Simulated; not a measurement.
# What other settings do to the phonons of Na2Li2TeS (built on the sites of a database entry of NaLiS)

Wanted: the effect of changed and faulty phonon settings on Na2Li2TeS (built on the sites of a database entry of NaLiS).

Program: an electronic-structure code. Level of theory: DFT PBEsol, scalar-relativistic, plane waves, norm-conserving pseudopotentials. Results are calculated unless marked as measured.

The structure was built from a prototype and need not be the compound's stable phase.

In doubt: the program warns that the response may not be converged on this k-mesh, which bears on the force constants and all frequencies.

## Step 1: Starting point

It takes space group P4mm (No. 99, tetragonal). Conventional cell: a = 4.251 Å, b = 4.251 Å, c = 6.913 Å, α = 90.00°, β = 90.00°, γ = 90.00°. Nearest to Na lie 4 Li at 3.03 Å and 2 Te at 3.04 to 3.87 Å and 4 S at 3.12 Å and 4 Na at 3.63 Å. Nearest to Na lie 1 S at 2.87 Å and 4 Te at 3.17 Å. Nearest to Li lie 2 S at 2.51 Å and 2 Te at 2.73 Å. Te has 4 Li at 2.73 Å and 6 Na at 3.04 to 3.87 Å nearest. Nearest to S lie 4 Li at 2.51 Å and 5 Na at 2.87 to 3.12 Å. Farther neighbours and most contacts between anions are not listed.

Structure file:

```cif
data_structure
_symmetry_space_group_name_H-M 'P 1'
_symmetry_Int_Tables_number 1
_cell_length_a 4.2510
_cell_length_b 4.2510
_cell_length_c 6.9131
_cell_angle_alpha 90.000
_cell_angle_beta 90.000
_cell_angle_gamma 90.000
_cell_volume 124.93
loop_
_atom_site_label
_atom_site_type_symbol
_atom_site_fract_x
_atom_site_fract_y
_atom_site_fract_z
_atom_site_occupancy
Na1 Na 0.50000 0.00000 0.66488 1
Na2 Na 0.00000 0.50000 0.36970 1
Li3 Li 0.50000 0.50000 0.97797 1
Li4 Li 0.00000 0.00000 0.97797 1
Te5 Te 0.50000 0.00000 0.22480 1
S6 S 0.00000 0.50000 0.78468 1
```

## Step 2: Modes at Γ

The cell comes from relaxations at this level that are not shown. The zone centre is the only wavevector solved here; it holds the modes that light can see, as far as symmetry allows. The response to a homogeneous field gives the Born charges and the dielectric tensor.

input.yaml reads:

```yaml
crystal:
  lattice:
    - [4.2510335005, 0.0, 0.0]
    - [0.0, 4.2510335005, 0.0]
    - [0.0, 0.0, 6.9131301767]
  atoms:
    - { symbol: Na, position: [0.5, 0.0, 0.66488334] }
    - { symbol: Na, position: [0.0, 0.5, 0.3696968354] }
    - { symbol: Li, position: [0.5, 0.5, -0.0220278723] }
    - { symbol: Li, position: [0.0, 0.0, -0.0220278723] }
    - { symbol: Te, position: [0.5, 0.0, 0.2247998291] }
    - { symbol: S, position: [0.0, 0.5, 0.7846757399] }
kpoints:
  mp_grid: { grid: [8, 8, 4] }
hamiltonian:
  xc: pbesol
  pseudopotentials: { kind: nc }
scf:
  occupations: { method: fixed }
output:
  eigenvalues: true
phonons:
  method: dfpt
  dielectric: true
  rigid_motions: translations
```

Launch:

```console
dft run input.yaml --threads 8 --pin off --max-ram 14336MiB --backend cpu --events-out ev --progress --plain --runs-dir out
```

Numbers of over 12 decimals in the logs are rounded to 6 here.

Log:

```text
Engine: dft, aarch64-unknown-linux-gnu
Pseudopotentials: kind: nc
Pseudopotential: Na, nc, valence charge 9, recommended cutoff 1197.300995 eV (normal), Na.nc.paw (PseudoDojo's, or run here from an input of PseudoDojo's: the run reads no file of this project's for it)
Pseudopotential: Li, nc, valence charge 3, recommended cutoff 1006.821291 eV (normal), Li.nc.paw (PseudoDojo's, or run here from an input of PseudoDojo's: the run reads no file of this project's for it)
Pseudopotential: Te, nc, valence charge 16, recommended cutoff 1120 eV (normal), Te.nc.paw (PseudoDojo's, or run here from an input of PseudoDojo's: the run reads no file of this project's for it)
Pseudopotential: S, nc, valence charge 6, recommended cutoff 707.496042 eV (normal), S.nc.paw (PseudoDojo's, or run here from an input of PseudoDojo's: the run reads no file of this project's for it)
Functional definition: PBEsol
  exchange = pbesol_x
  correlation = pbesol_c
Crystal: 6 atoms, lattice volume = 124.929 Å³
Basis set: ecut = 1197.300995 eV, 11723 PW (Γ), exchange–correlation on 96×96×160 points (8 copies of the dense FFT grid, shifted against one another)
Bands: 29, of which v1, the nominal top of the filled ones, is band 23 counted from 1 (22 counted from 0)
Symmetry: 8 space group operations
k-points: 132 of 256 (irreducible under 1 space group operation, time reversal used)
Non-local potential: Na, projectors of the file, l = 0: 2, l = 1: 2
Non-local potential: Li, projectors of the file, l = 0: 2, l = 1: 2
Non-local potential: Te, projectors of the file, l = 0: 3, l = 1: 2, l = 2: 2, l = 3: 2
Non-local potential: S, projectors of the file, l = 0: 2, l = 1: 2, l = 2: 2
Initial density: superposition of atomic densities (chi_scale 0.1, normalization cell, long waves kept (reshape's long-wave potential 0.06 eV rms))
Initial wavefunctions: pseudopotential atomic-orbital guess
Functional: x = pbesol(κ = 0.804, μ = 0.123457), c = pbesol(β = 0.046)
SCF iter   1: F=—  HF=-6026.483989 eV  |F-HF|=—  |Δ(HF+E_count)|=         —  Δρ=5.02e-2  dr2=2.19e0  ethr=3.10e-3  ⟨swp⟩=5.0  Hψ=13902  notcnv=0  defer=508
preconditioner: auto → Resta (q_TF=auto, 2.310 Å⁻¹)  ε∞=3.4  [insulator: Δε(μ)=1.455 eV  Ē_g=8.600 eV  n_scr=28 (ndim 8)  ℏωp=13.3 eV  f_vac=0.000  ε∞_Penn≈3.4]
SCF iter   2: F=—  HF=-6025.643742 eV  |F-HF|=—  |Δ(HF+E_count)|=   8.40e-1  Δρ=1.67e-2  dr2=3.40e-1  ethr=3.10e-3  ⟨swp⟩=2.7  Hψ=8231  notcnv=0  defer=522
SCF iter   3: F=—  HF=-6025.529795 eV  |F-HF|=—  |Δ(HF+E_count)|=   1.14e-1  Δρ=5.36e-3  dr2=2.73e-2  ethr=7.39e-4  ⟨swp⟩=3.0  Hψ=7217  notcnv=0  defer=526
SCF iter   4: F=—  HF=-6025.533620 eV  |F-HF|=—  |Δ(HF+E_count)|=   3.83e-3  Δρ=8.55e-4  dr2=1.10e-3  ethr=5.93e-5  ⟨swp⟩=2.6  Hψ=5403  notcnv=0  defer=528
SCF iter   5: F=—  HF=-6025.534013 eV  |F-HF|=—  |Δ(HF+E_count)|=   3.92e-4  Δρ=2.87e-4  dr2=1.01e-4  ethr=2.39e-6  ⟨swp⟩=2.0  Hψ=6366  notcnv=0  defer=528
SCF iter   6: F=—  HF=-6025.534061 eV  |F-HF|=—  |Δ(HF+E_count)|=   4.84e-5  Δρ=9.67e-5  dr2=9.78e-6  ethr=2.20e-7  ⟨swp⟩=2.0  Hψ=6150  notcnv=0  defer=528
SCF iter   7: F=—  HF=-6025.534064 eV  |F-HF|=—  |Δ(HF+E_count)|=   2.66e-6  Δρ=2.75e-5  dr2=1.07e-6  ethr=2.13e-8  ⟨swp⟩=2.0  Hψ=6102  notcnv=0  defer=399
SCF iter   8: F=—  HF=-6025.534207 eV  |F-HF|=—  |Δ(HF+E_count)|=   1.44e-4  Δρ=6.36e-6  dr2=5.01e-8  ethr=2.34e-9  ⟨swp⟩=2.0  Hψ=6314  notcnv=0  defer=317
SCF iter   9: F=—  HF=-6025.534207 eV  |F-HF|=—  |Δ(HF+E_count)|=   2.20e-8  Δρ=1.35e-6  dr2=2.79e-9  ethr=1.09e-10  ⟨swp⟩=2.0  Hψ=6102  notcnv=0  defer=317
SCF iter  10: F=—  HF=-6025.534207 eV  |F-HF|=—  |Δ(HF+E_count)|=   1.04e-9  Δρ=4.58e-7  dr2=2.38e-10  ethr=6.07e-12  ⟨swp⟩=2.0  Hψ=6068  notcnv=0  defer=317
SCF iter  11: F=-6025.534207 eV  HF=-6025.534207 eV  |F-HF|=7.28e-12  |Δ(HF+E_count)|=  2.00e-11  Δρ=1.98e-7  dr2=2.06e-11  ethr=1.00e-12  ⟨swp⟩=16.2  Hψ=29565  notcnv=0
SCF 1 converged in 11 iterations: F = -6025.534207 eV  dr2 = 2.06e-11
DFPT response loops at Γ: preconditioner auto → Resta (q_TF=auto, 2.310 Å⁻¹)  ε∞=5.6 (no band partly filled); β = 1.00, the filter's whole step (`scf.mixing.beta` (0.50) is not read by the response loops at its default; to damp them type it under 1.00, their step now; it binds the ground state too); Broyden in place of MSR1
── the response to a field inside a basis, on 8×8×4 k-points: an SCF that follows is theirs, and a resumed run solves both again ──
Bands: 24, of which v1, the nominal top of the filled ones, is band 23 counted from 1 (22 counted from 0)
k-points: 20 of 256 (time reversal used)
Initial density: handed on by an earlier stage of this run
Initial wavefunctions: pseudopotential atomic-orbital guess (no wavefunctions were taken with the density)
Eigensolver: Dense (20 Hₖ)
SCF iter   1: F=—  HF=-6025.498362 eV  |F-HF|=—  |Δ(HF+E_count)|=         —  Δρ=1.89e-4  dr2=5.38e-6  ethr=1.00e-1
preconditioner: auto → Resta (q_TF=auto, 2.310 Å⁻¹)  ε∞=4.5  [insulator: Δε(μ)=2.382 eV  Ē_g=7.140 eV  n_scr=28 (ndim 8)  ℏωp=13.3 eV  f_vac=0.014  ε∞_Penn≈4.5]
SCF iter   2: F=—  HF=-6025.498367 eV  |F-HF|=—  |Δ(HF+E_count)|=   5.55e-6  Δρ=9.43e-5  dr2=1.41e-6  ethr=1.17e-8
SCF iter   3: F=-6025.498370 eV  HF=-6025.498370 eV  |F-HF|=1.47e-8  |Δ(HF+E_count)|=   2.30e-6  Δρ=6.00e-6  dr2=3.13e-8  ethr=3.07e-9
SCF 1 converged in 3 iterations: F = -6025.498370 eV  dr2 = 3.13e-8
DFPT response loops at Γ: preconditioner auto → Resta (q_TF=auto, 2.310 Å⁻¹)  ε∞=5.0 (no band partly filled); β = 1.00, the filter's whole step (`scf.mixing.beta` (0.50) is not read by the response loops at its default; to damp them type it under 1.00, their step now; it binds the ground state too); Broyden in place of MSR1
WARN: field response: ε∞ stands inside a basis, on 8×8×4 points; the force constants stand on the 8×8×4 k-mesh, whose period is 13.24 times the interband length at k = (0.0000, 0.0000, 0.0000), direct gap 2.006 eV, under 14: take them and everything formed from them as unconverged, and compare with a denser kpoints.mp_grid
SCF converged after 11 iterations
Free energy (F): -6025.534207 eV
Harris-Foulkes:  -6025.534207 eV  (|F-HF|=7.28e-12)
Internal energy: -6025.534207 eV  (E = F + TS)
E sigma→0 (E₀):  -6025.534207 eV
Fermi energy:    4.251102 eV
--- Per-component energies (eV) ---
  E_band       = -879.803317
  E_kinetic    = 3448.174262
  E_local      = -5309.040317  (includes V_loc(G=0)·N_el)
  E_nonlocal   = -1814.740012
  E_hartree    = 1943.163469
  E_xc         = -1207.110155
  E_vxc        = -1090.524140  (∫ρ·V_xc dr)
  E_ewald      = -3085.981454
  E_smearing   = -0.000000  (= −TS)
  E_closure    = -0.000000  (closes the sum)
  Σ components = -6025.534207   (vs F -6025.534207, Δ=0.00e0)
--- Band table (eV; the first three rows and the last of 132) ---
  k-point 0: bands = [... 19 lower, 2.6690, 3.5887, 4.1675, 4.1675, 6.1738, 7.3094, 8.9500, 9.6960, ... 2 higher]
  k-point 1: bands = [... 19 lower, 2.6977, 3.0750, 4.1015, 4.1015, 6.7076, 7.6016, 8.8619, 9.8245, ... 2 higher]
  k-point 2: bands = [... 19 lower, 2.7287, 2.7287, 4.0344, 4.0344, 7.1725, 8.3284, 8.7922, 8.9401, ... 2 higher]
  k-point 131: bands = [... 19 lower, 2.1315, 2.1315, 2.3713, 2.5034, 7.7385, 8.0196, 9.1322, 9.1322, ... 2 higher]
--- Phonons (Γ-DFPT): 11 representative perturbations + reference, on 132 of 256 k-points (Σ response iterations 42) ---
  k mesh reduced under 1 symmetry operation, with k and −k counted as one. Each operation leaves every solved perturbation unchanged. A smaller set is not considered because the run solves the response to a homogeneous field
  ASR residual: 3.099e-2 → 0.000e0 eV/Å²; symmetrization residual: 7.483e-6 eV/Å²
  ASR residual per site (eV/Å²): 2.87e-2 3.10e-2 1.47e-5 1.47e-5 2.18e-4 2.28e-5
  Γ frequencies (cm⁻¹): 0.00 0.00 0.00 84.86 84.86 114.92 114.92 139.66 150.29 150.29 168.30 187.55 276.00 276.00 310.86 379.69 379.69 393.94
  ε∞ (high-frequency dielectric tensor):
        4.745877     0.000000     0.000000
        0.000000     4.745877     0.000000
        0.000000     0.000000     4.559598
  ε⁰ (static dielectric tensor: ions relaxed, cell fixed):
       13.728765    -0.000000     0.000000
       -0.000000    13.728765     0.000000
        0.000000     0.000000     9.026850
  ε⁰ − ε∞ (ionic part):
        8.982888    -0.000000     0.000000
       -0.000000     8.982888     0.000000
        0.000000     0.000000     4.467253
  softest optical mode at Γ: 84.86 cm⁻¹; the repairs (sum rule, projections) moved no ω² at Γ by more than (19.28 cm⁻¹)²
  Born effective charges Z* (e; rows j = field, columns β = displacement):
    site 0:
         1.13279    0.00000   -0.00000
         0.00000    1.13279    0.00000
        -0.00000    0.00000    1.38012
    site 1:
         1.15135    0.00000   -0.00000
         0.00000    1.15135    0.00000
        -0.00000    0.00000    1.13496
    site 2:
         0.91464    0.00000   -0.00000
         0.00000    0.86418    0.00000
        -0.00000    0.00000    0.69222
    site 3:
         0.86418    0.00000   -0.00000
         0.00000    0.91464    0.00000
        -0.00000    0.00000    0.69222
    site 4:
        -1.83476    0.00000   -0.00000
         0.00000   -1.83476    0.00000
        -0.00000    0.00000   -1.81836
    site 5:
        -2.22821    0.00000    0.00000
         0.00000   -2.22821    0.00000
         0.00000    0.00000   -2.08115
  Z* charge neutrality: 1.318e-2 e pre-enforcement
  solved inside a basis spanned on kpoints, on 8×8×4 k-points, its susceptibility summed on 12×12×8: ε∞ is read to err by 1.6e-2, Z* by 2.7e-2 e (field_mesh: kpoints solves on kpoints); Z* is corrected for what the basis lacks
  optical modes at Γ without the LO–TO term, one row a degenerate level:
      ω (cm⁻¹)  modes    IR ((D/Å)²/amu)
         84.86      2             4.7265
        114.92      2             1.4130
        139.66      1             2.0662
        150.29      2             2.1353
        168.30      1             0.0040
        187.55      1             4.7222
        276.00      2            13.6425
        310.86      1             0.0000
        379.69      2             2.2090
        393.94      1             3.3122
  optical modes at Γ + LO–TO along q̂ = [1.0000, 0.0000, 0.0000]:
      ω (cm⁻¹)  modes    IR ((D/Å)²/amu)
         84.86      1             2.3632
        102.12      1             0.2361
        114.92      1             0.7065
        125.46      1             0.4626
        139.66      1             2.0662
        150.29      1             1.0677
        163.73      1             1.0610
        168.30      1             0.0040
        187.55      1             4.7222
        276.00      1             6.8213
        310.86      1             0.0000
        320.25      1             7.0575
        379.69      1             1.1045
        388.83      1             3.2460
        393.94      1             3.3122
  optical modes at Γ + LO–TO along q̂ = [0.0000, 1.0000, 0.0000]:
      ω (cm⁻¹)  modes    IR ((D/Å)²/amu)
         84.86      1             2.3632
        102.12      1             0.2361
        114.92      1             0.7065
        125.46      1             0.4626
        139.66      1             2.0662
        150.29      1             1.0677
        163.73      1             1.0610
        168.30      1             0.0040
        187.55      1             4.7222
        276.00      1             6.8213
        310.86      1             0.0000
        320.25      1             7.0575
        379.69      1             1.1045
        388.83      1             3.2460
        393.94      1             3.3122
  optical modes at Γ + LO–TO along q̂ = [0.0000, 0.0000, 1.0000]:
      ω (cm⁻¹)  modes    IR ((D/Å)²/amu)
         84.86      2             4.7265
        114.92      2             1.4130
        150.29      2             2.1353
        150.32      1             0.2897
        168.32      1             0.0005
        233.98      1             4.9793
        276.00      2            13.6425
        310.86      1             0.0000
        379.69      2             2.2090
        412.74      1             4.8350
```

Elapsed: 10 min, on 8 threads of Arm Neoverse N1, shared host; peak memory 8 GiB.

This step gave:

```
gap on the k-mesh                                       : 1.923 eV
volume per atom                                         : 20.82 Å³
sum-rule residual before enforcement                    : 0.03099 eV/Å²
miss of the charge sum rule                             : 0.01318 e
estimated error of the dielectric tensor                : 0.01566
estimated error of the Born charges                     : 0.02725 e
point group                                             : 4mm
highest optical mode at the zone centre (no LO-TO term) : 393.9 cm⁻¹
lowest optical zone-centre mode                         : 84.86 cm⁻¹
mean high-frequency dielectric constant                 : 4.684
largest Born charge (third of the trace)                : -2.179 e
mean static dielectric constant                         : 12.16
top of the zone-centre spectrum with the field          : 412.7 cm⁻¹
```

Without the LO-TO term. Patterns of degenerate modes are one choice out of their space. The modes at Γ (shares of kinetic energy by element, %):

| mode | frequency (cm⁻¹) | symmetry | Na % | Li % | Te % | S % |
| --- | --- | --- | --- | --- | --- | --- |
| 1 | 0.0 | acoustic | 21 | 6 | 58 | 15 |
| 2 | 0.0 | acoustic | 21 | 6 | 58 | 15 |
| 3 | 0.0 | acoustic | 21 | 6 | 58 | 15 |
| 4 | 84.9 | E | 87 | 1 | 10 | 2 |
| 5 | 84.9 | E | 87 | 1 | 10 | 2 |
| 6 | 114.9 | E | 3 | 8 | 19 | 70 |
| 7 | 114.9 | E | 3 | 8 | 19 | 70 |
| 8 | 139.7 | A1 | 65 | 1 | 30 | 4 |
| 9 | 150.3 | E | 89 | 0 | 11 | 0 |
| 10 | 150.3 | E | 89 | 0 | 11 | 0 |
| 11 | 168.3 | A1 | 73 | 1 | 9 | 17 |
| 12 | 187.6 | A1 | 38 | 0 | 1 | 61 |
| 13 | 276.0 | E | 0 | 87 | 1 | 13 |
| 14 | 276.0 | E | 0 | 87 | 1 | 13 |
| 15 | 310.9 | B1 | 0 | 100 | 0 | 0 |
| 16 | 379.7 | E | 1 | 98 | 1 | 0 |
| 17 | 379.7 | E | 1 | 98 | 1 | 0 |
| 18 | 393.9 | A1 | 3 | 91 | 1 | 4 |

Displacements in mode 4 (84.9 cm⁻¹), the largest set to 1:
```
Na1 -0.01  1.00  0.00
Na2  0.00  0.05  0.00
Li3  0.00  0.00  0.00
Li4  0.00 -0.14  0.00
Te5  0.00 -0.15  0.00
S6   0.00 -0.14  0.00
```

Displacements in mode 10 (150.3 cm⁻¹), the largest set to 1:
```
Na1  0.11 -0.17  0.00
Na2 -0.62  1.00  0.00
Li3 -0.02 -0.11  0.00
Li4  0.07  0.03  0.00
Te5  0.09 -0.15  0.00
S6  -0.01  0.02  0.00
```

Before it was imposed, the acoustic sum rule was missed by 0.031 eV/Å² and the charge sum rule by 0.013 e. Small misses are needed for a sound result but don't prove that mesh and cutoff are converged. The lowest optical mode is real, 84.9 cm⁻¹.

The log warns of the k mesh: “the force constants stand on the 8×8×4 k-mesh, whose period is 13.24 times the interband length at k = (0.0000, 0.0000, 0.0000), direct gap 2.006 eV, under 14: take them and everything formed from them as unconverged”.

## Step 3: Test: Raman by displacements

The change under test: Raman by displacements. Against the base run the input also has a cap on SCF iterations.

input.yaml, as its differences from that of step 2:

```diff
@@ -19,2 +19,3 @@
   occupations: { method: fixed }
+  max_iter: 80
 output:
@@ -22,4 +23,6 @@
 phonons:
-  method: dfpt
+  method: fd
   dielectric: true
   rigid_motions: translations
+  supercell: [1, 1, 1]
+  raman: true
```

Log:

```text
Error: invalid value for `phonons.raman`: set with method: fd — Raman tensors are formed of the response to a field inside a basis, which finite displacements do not solve; remove raman or use method: dfpt
```

Elapsed: 0.03 s, on 8 threads; peak memory 0.032 GiB.

The program refused the input before any cycle.

The program's message: “Error: invalid value for `phonons.raman`: set with method: fd — Raman tensors are formed of the response to a field inside a basis, which finite displacements do not solve; remove raman or use method: …”

The fault put into the input: Raman tensors asked of finite displacements.

## Step 4: Results

```yaml
highest_optical_mode_at_the_zone_centre_no_lo_to_term_base: 394 cm⁻¹
lowest_optical_zone_centre_mode_base: 84.9 cm⁻¹
```

With Raman by displacements the run was refused at the start: Raman tensors asked of finite displacements. With the field response the log warns that the k mesh is coarse for the force constants too, so the frequencies may not be converged. Spin-orbit coupling is left out, which can matter for the heavy elements here. The starting cell was built on a prototype and not taken from a measurement, so the phase need not exist. These are harmonic frequencies at zero temperature: anharmonic shifts, linewidths and thermal expansion are left out.

[Logs are printed without paths, hosts, clocks, repeated set-up lines and the standing remarks that a program may print on its own settings, such as how far it seeks lower states.]

[Hosts, paths, dates, database ids (printed as entryN), source tags and the programs' standing remarks are cut or masked in the printed files.]
